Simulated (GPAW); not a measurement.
# STM contrast on 1T-PbClBr monolayer

Aim: Tersoff-Hamann images of 1T-PbClBr monolayer at several biases.

Calculated with GPAW 26.7.0; GPAW, PAW setups; layer in a repeated cell with vacuum, relaxation of atoms and in-plane cell, in the first sound run; inputs show where later runs differ.

This is a report of a sequence of runs, with most program output left out.

## (1) Set-up

The cell holds 3 atoms: 1 Br, 1 Pb and 1 Cl. Cell: a = 3.500 Å, b = 3.500 Å, c = 20.992 Å, α = 90.0°, β = 90.0°, γ = 120.0°. Vacuum lies along c.

Coordinates:

```cif
data_structure
_symmetry_space_group_name_H-M 'P 1'
_symmetry_Int_Tables_number 1
_cell_length_a 3.4997
_cell_length_b 3.4997
_cell_length_c 20.9918
_cell_angle_alpha 90.000
_cell_angle_beta 90.000
_cell_angle_gamma 120.000
_cell_volume 222.67
loop_
_atom_site_label
_atom_site_type_symbol
_atom_site_fract_x
_atom_site_fract_y
_atom_site_fract_z
_atom_site_occupancy
Br1 Br 0.66667 0.33333 0.42874 1
Pb2 Pb 0.00000 0.00000 0.50721 1
Cl3 Cl 0.33333 0.66667 0.57126 1
```

## (2) Relaxation

Forces are removed first; all later runs use this geometry.

The input, run.py:

```python
import json
import numpy as np
from ase import Atoms
from ase.filters import FrechetCellFilter
from ase.optimize import BFGS
from gpaw import GPAW, PW

slab = Atoms(
    ['Br', 'Pb', 'Cl'],
    positions=[
        [1.74987, 1.01029, 9.00000],
        [0.00000, 0.00000, 10.64734],
        [-0.00000, 2.02058, 11.99181]],
    cell=[[3.49974, 0.0, 0.0], [-1.74987, 3.03087, 0.0], [0.0, 0.0, 20.9918]],
    pbc=[True, True, True])

slab.calc = GPAW(mode=PW(600), xc='PBE', kpts={'size': (9, 9, 1), 'gamma': True},
                 occupations={'name': 'fermi-dirac', 'width': 0.05}, nbands='200%',
                 convergence={'density': 1e-05}, maxiter=200,
                 symmetry={'tolerance': 1e-3}, txt='slab.txt')
result = {}
# The in-plane cell is free; stress needs a cell that repeats along all three vectors
path = []
opt = BFGS(FrechetCellFilter(slab, mask=[1, 1, 0, 0, 0, 1]), maxstep=0.2)
opt.attach(lambda: path.append((slab.get_potential_energy(), slab.positions.tolist(), slab.get_forces().tolist())))
result['relaxed'] = bool(opt.run(fmax=0.02, steps=45))
result['path'] = path
result['cell'] = slab.cell.tolist()
print('in-plane lattice', slab.cell.cellpar().round(4)[[0, 1, 5]])
energy = slab.get_potential_energy()
fermi = slab.calc.get_fermi_level()
v = slab.calc.get_electrostatic_potential().mean((0, 1)) - fermi
n = slab.calc.get_pseudo_density().mean((0, 1))
L = slab.cell[2, 2]
z = np.arange(len(v)) * L / len(v)
low, high = slab.positions[:, 2].min(), slab.positions[:, 2].max()
below, above = np.interp([low - 6.8, high + 6.8], z, v)
slopes = [np.interp(x, z, np.gradient(v, z)) for x in (low - 6.8, high + 6.8)]
eps = np.array([[slab.calc.get_eigenvalues(k, s) for k in range(len(slab.calc.get_ibz_k_points()))]
                for s in range(slab.calc.get_number_of_spins())]) - fermi
top, bottom = eps[eps < 0].max(), eps[eps > 0].min()
dipole = slab.get_dipole_moment()[2]
print(f'energy {energy:.4f} eV, Fermi level {fermi:.4f} eV, dipole {dipole:.5f} e A')
print(f'potential 6.8 A off the faces, from the Fermi level: lower {below:.4f} eV, upper {above:.4f} eV')
print(f'slope of the potential there: lower {slopes[0]:.5f}, upper {slopes[1]:.5f} eV/A')
print(f'nearest levels on the mesh: {top:.4f} and {bottom:.4f} eV')
print('magnetic moment', round(slab.get_magnetic_moment(), 3))
result.update(energy=energy, fermi=fermi, dipole=dipole, below=below, above=above, slopes=slopes, edges=[top, bottom],
              z=z.tolist(), v=v.tolist(), n=n.tolist(), positions=slab.positions.tolist(),
              forces=slab.get_forces(apply_constraint=False).tolist(), moments=slab.get_magnetic_moments().tolist())
json.dump(result, open('result.json', 'w'))
```

Started as:

```sh
OMP_NUM_THREADS=1 OPENBLAS_NUM_THREADS=1 python run.py
```

Elapsed: 19 min, on 1 thread of Arm Neoverse V1, shared host; peak memory 0.65 GiB.

This step gave:

* dipole along the normal: -0.006843 e·Å
* levels nearest the Fermi level on the mesh: -1.403, 1.484 eV from the Fermi level

The electrostatic potential energy of an electron (without an applied field's), less the Fermi level, planar mean by z:

```csv
z (Å),"electrostatic potential energy of an electron (without an applied field's), less the Fermi level, planar mean (eV)"
0.0,5.76
0.5,5.76
1.0,5.75
1.5,5.75
2.0,5.75
2.5,5.75
3.0,5.75
3.5,5.74
4.0,5.74
4.5,5.74
5.0,5.74
5.5,5.74
6.0,5.73
6.5,5.72
7.0,5.66
7.5,5.36
8.0,3.91
8.5,-1.83
9.0,-7.49
9.5,-2.07
10.0,-3.38
10.5,-11.5
11.0,-7.75
11.5,-2.53
12.0,-7.64
12.5,-0.760
13.0,4.43
13.5,5.52
14.0,5.73
14.5,5.77
15.0,5.78
15.5,5.78
16.0,5.77
16.5,5.77
17.0,5.77
17.5,5.77
18.0,5.77
18.5,5.77
19.0,5.76
19.5,5.76
20.0,5.76
20.5,5.76
```

Pseudo valence density, planar mean against z:

z (Å), pseudo valence density, planar mean (e/Å³) and a bar:
```
      5.5      0.000 
      6.0      0.000 
      6.5      0.001 
      7.0      0.004 
      7.5      0.021 #
      8.0      0.096 ####
      8.5      0.229 ##########
      9.0      0.239 ##########
      9.5      0.262 ###########
     10.0      0.297 #############
     10.5      0.705 ##############################
     11.0      0.479 ####################
     11.5      0.319 ##############
     12.0      0.290 ############
     12.5      0.253 ###########
     13.0      0.082 ###
     13.5      0.016 #
     14.0      0.003 
     14.5      0.001 
     15.0      0.000 
     15.5      0.000
```

The relaxation lowered the energy of the cell by 4.80 eV (energies extrapolated to zero smearing; the optimiser's log prints free energies). The largest force left on a free atom is 0.0022 eV/Å.

## (3) The slab's potential

With the geometry fixed, the planar mean of the potential gives the vacuum level on each side.

This step: GPAW, PAW setups; slab in vacuum (GPAW 26.7.0).

The cell differs from the one that the last finished run ended in (c 20.992 → 21.158 Å).

The input, run.py:

```python
import json
import numpy as np
from ase import Atoms
from ase.dft.stm import STM
from gpaw import GPAW, PW

slab = Atoms(
    ['Br', 'Pb', 'Cl'],
    positions=[
        [2.21544, 1.27909, 9.00000],
        [-0.00000, -0.00000, 10.70191],
        [0.00000, 2.55818, 12.15790]],
    cell=[[4.43089, -0.0, 0.0], [-2.21544, 3.83727, 0.0], [0.0, 0.0, 21.1579]],
    pbc=[True, True, False])

slab.calc = GPAW(mode=PW(400), xc='PBE', kpts={'size': (9, 9, 1), 'gamma': True},
                 occupations={'name': 'fermi-dirac', 'width': 0.05}, nbands='200%',
                 convergence={'density': 1e-05}, maxiter=200,
                 poissonsolver={'dipolelayer': 'xy'},
                 symmetry={'tolerance': 1e-3}, txt='slab.txt')
result = {}
energy = slab.get_potential_energy()
fermi = slab.calc.get_fermi_level()
v = slab.calc.get_electrostatic_potential().mean((0, 1)) - fermi
n = slab.calc.get_pseudo_density().mean((0, 1))
L = slab.cell[2, 2]
z = np.arange(len(v)) * L / len(v)
low, high = slab.positions[:, 2].min(), slab.positions[:, 2].max()
below, above = np.interp([low - 6.8, high + 6.8], z, v)
slopes = [np.interp(x, z, np.gradient(v, z)) for x in (low - 6.8, high + 6.8)]
eps = np.array([[slab.calc.get_eigenvalues(k, s) for k in range(len(slab.calc.get_ibz_k_points()))]
                for s in range(slab.calc.get_number_of_spins())]) - fermi
top, bottom = eps[eps < 0].max(), eps[eps > 0].min()
dipole = slab.get_dipole_moment()[2]
print(f'energy {energy:.4f} eV, Fermi level {fermi:.4f} eV, dipole {dipole:.5f} e A')
print(f'potential 6.8 A off the faces, from the Fermi level: lower {below:.4f} eV, upper {above:.4f} eV')
print(f'slope of the potential there: lower {slopes[0]:.5f}, upper {slopes[1]:.5f} eV/A')
print(f'nearest levels on the mesh: {top:.4f} and {bottom:.4f} eV')
print('magnetic moment', round(slab.get_magnetic_moment(), 3))
result.update(energy=energy, fermi=fermi, dipole=dipole, below=below, above=above, slopes=slopes, edges=[top, bottom],
              z=z.tolist(), v=v.tolist(), n=n.tolist(), positions=slab.positions.tolist(),
              forces=slab.get_forces(apply_constraint=False).tolist(), moments=slab.get_magnetic_moments().tolist())

# Images need the states of the whole zone, up to time reversal
slab.calc = slab.calc.fixed_density(symmetry={'point_group': False}, txt='states.txt', nbands='290%',
                                    convergence={'bands': 'CBM+1.3'})
stm = STM(slab)
result['stm'] = []
for bias in [-1.0, 1.0]:
    height = high + 3.0
    current = stm.get_averaged_current(bias, height)
    x, y, h = stm.scan(bias, current)
    i, f = divmod(height / L * stm.ldos.shape[2], 1)
    I = abs((1 - f) * stm.ldos[:, :, int(i)] + f * stm.ldos[:, :, int(i) + 1])
    print(f'bias {bias} V: mean current at 3.0 A {current:.4e}, corrugation {np.ptp(h):.4f} A')
    result['stm'].append(dict(bias=bias, current=current, h=(h - high).tolist(), I=I.tolist()))
json.dump(result, open('result.json', 'w'))
```

Run time: 3.1 min. Hardware: 1 thread; peak memory 0.53 GiB.

Numbers from this step:

```yaml
dipole_along_the_normal: -0.005469 e·Å
levels_nearest_the_fermi_level_on_the_mesh: -1.849, 1.040 eV from the Fermi level
upper_work_function: 5.342 eV
lower_work_function: 5.284 eV
upper_ionisation_energy: 7.191 eV
```

Table of electrostatic potential energy of an electron (without an applied field's), less the Fermi level, planar mean by z:

| z (Å) | electrostatic potential energy of an electron (without an applied field's), less the Fermi level, planar mean (eV) |
| --- | --- |
| 0.0 | 5.31 |
| 0.5 | 5.28 |
| 1.0 | 5.28 |
| 1.5 | 5.28 |
| 2.0 | 5.28 |
| 2.5 | 5.28 |
| 3.0 | 5.28 |
| 3.5 | 5.28 |
| 4.0 | 5.28 |
| 4.5 | 5.28 |
| 5.0 | 5.28 |
| 5.5 | 5.28 |
| 6.0 | 5.28 |
| 6.5 | 5.27 |
| 7.0 | 5.22 |
| 7.5 | 4.98 |
| 8.0 | 3.84 |
| 8.5 | -1.05 |
| 9.0 | -7.92 |
| 9.5 | -3.17 |
| 10.0 | -2.99 |
| 10.5 | -11.0 |
| 11.0 | -9.51 |
| 11.5 | -3.05 |
| 12.0 | -7.39 |
| 12.5 | -2.67 |
| 13.0 | 3.61 |
| 13.5 | 5.01 |
| 14.0 | 5.28 |
| 14.5 | 5.33 |
| 15.0 | 5.34 |
| 15.5 | 5.34 |
| 16.0 | 5.34 |
| 16.5 | 5.34 |
| 17.0 | 5.34 |
| 17.5 | 5.34 |
| 18.0 | 5.34 |
| 18.5 | 5.34 |
| 19.0 | 5.34 |
| 19.5 | 5.34 |
| 20.0 | 5.34 |
| 20.5 | 5.34 |
| 21.0 | 5.33 |

Pseudo valence density, planar mean against z:

```csv
z (Å),"pseudo valence density, planar mean (e/Å³)"
5,6.3e-6
6,1.5e-4
7,0.00354
8,0.0772
9,0.235
10,0.279
11,0.548
12,0.301
13,0.102
14,0.00390
15,1.5e-4
16,5.2e-6
```

The layer is gapped, so the Fermi level lies somewhere inside the gap, set by smearing and numerics, and these work functions are no property of the material; the band edges below the vacuum level are. The potential is flat to 2.0e-5 eV/Å where it is read, so the vacuum is wide enough. At -1 and 1 V the search found no usable constant-current contour near the set height, since the window lies inside the gap and carries no current, so the printed corrugation is no image; it is left out.

## (4) A changed run

One more run, with changed settings.

run.py, as its differences from that of step 3:

```diff
@@ -3,3 +3,2 @@
 from ase import Atoms
-from ase.dft.stm import STM
 from gpaw import GPAW, PW
@@ -15,5 +14,5 @@
 
-slab.calc = GPAW(mode=PW(400), xc='PBE', kpts={'size': (9, 9, 1), 'gamma': True},
+slab.calc = GPAW(mode=PW(100), xc='PBE', kpts={'size': (9, 9, 1), 'gamma': True},
                  occupations={'name': 'fermi-dirac', 'width': 0.05}, nbands='200%',
-                 convergence={'density': 1e-05}, maxiter=200,
+                 convergence={'density': 1e-05}, maxiter=50,
                  poissonsolver={'dipolelayer': 'xy'},
@@ -42,16 +41,2 @@
               forces=slab.get_forces(apply_constraint=False).tolist(), moments=slab.get_magnetic_moments().tolist())
-
-# Images need the states of the whole zone, up to time reversal
-slab.calc = slab.calc.fixed_density(symmetry={'point_group': False}, txt='states.txt', nbands='290%',
-                                    convergence={'bands': 'CBM+1.3'})
-stm = STM(slab)
-result['stm'] = []
-for bias in [-1.0, 1.0]:
-    height = high + 3.0
-    current = stm.get_averaged_current(bias, height)
-    x, y, h = stm.scan(bias, current)
-    i, f = divmod(height / L * stm.ldos.shape[2], 1)
-    I = abs((1 - f) * stm.ldos[:, :, int(i)] + f * stm.ldos[:, :, int(i) + 1])
-    print(f'bias {bias} V: mean current at 3.0 A {current:.4e}, corrugation {np.ptp(h):.4f} A')
-    result['stm'].append(dict(bias=bias, current=current, h=(h - high).tolist(), I=I.tolist()))
 json.dump(result, open('result.json', 'w'))
```

It took 9.1 s on 1 thread; peak memory 0.13 GiB.

The run finished. A setting was moved off its sound value on purpose, so it serves as a test and not as the result.

The fault put into the input: a cutoff far too low (ecut = 100).

Side by side:

| quantity | this run | sound run | difference |
| --- | --- | --- | --- |
| dipole along the normal (e·Å) | -0.044782 | -0.0054686 | -0.0393 |

One result that differs is the dipole along the normal, -0.0448 e·Å against -0.00547 e·Å.

## (5) Outcome

```
work function, upper and lower face (Fermi level placed in the gap by the smearing) : 5.342 and 5.284 eV
ionisation energy from the upper face (highest filled level on the mesh)            : 7.19 eV
electron affinity from the upper face (lowest empty Kohn-Sham level on the mesh)    : 4.30 eV
dipole along the normal                                                             : -0.00547 e Å
```

What this shows: With plane waves and PBE the ionisation energy from the upper face is 7.19 eV and the Kohn-Sham electron affinity 4.30 eV. The two faces differ by 0.058 eV, the step that the slab's dipole makes (e p/(ε0 A) gives 0.058 eV), so the dipole layer is needed. The levels nearest the Fermi level on the mesh lie 2.89 eV apart, so the slab is gapped there: the smearing puts the Fermi level inside the gap, and from either face the ionisation energy is the work function plus 1.8 eV. Both are Kohn-Sham levels on the mesh, and semilocal gaps are too small, so the affinity tends to come out too large and the ionisation energy too small. The starting lattice was a guess from atomic radii; the relaxation moved it by 27 %. With elements this heavy, spin-orbit coupling can move band edges by tenths of an eV. The layer's cell and atoms come from the relaxation; spin-orbit coupling and temperature are left out.

[Logs are printed without paths, hosts, clocks, repeated set-up lines and the standing remarks that a program may print on its own settings, such as how far it seeks lower states.]

[Hosts, paths, dates, database ids (printed as entryN), source tags and the programs' standing remarks are cut or masked in the printed files.]
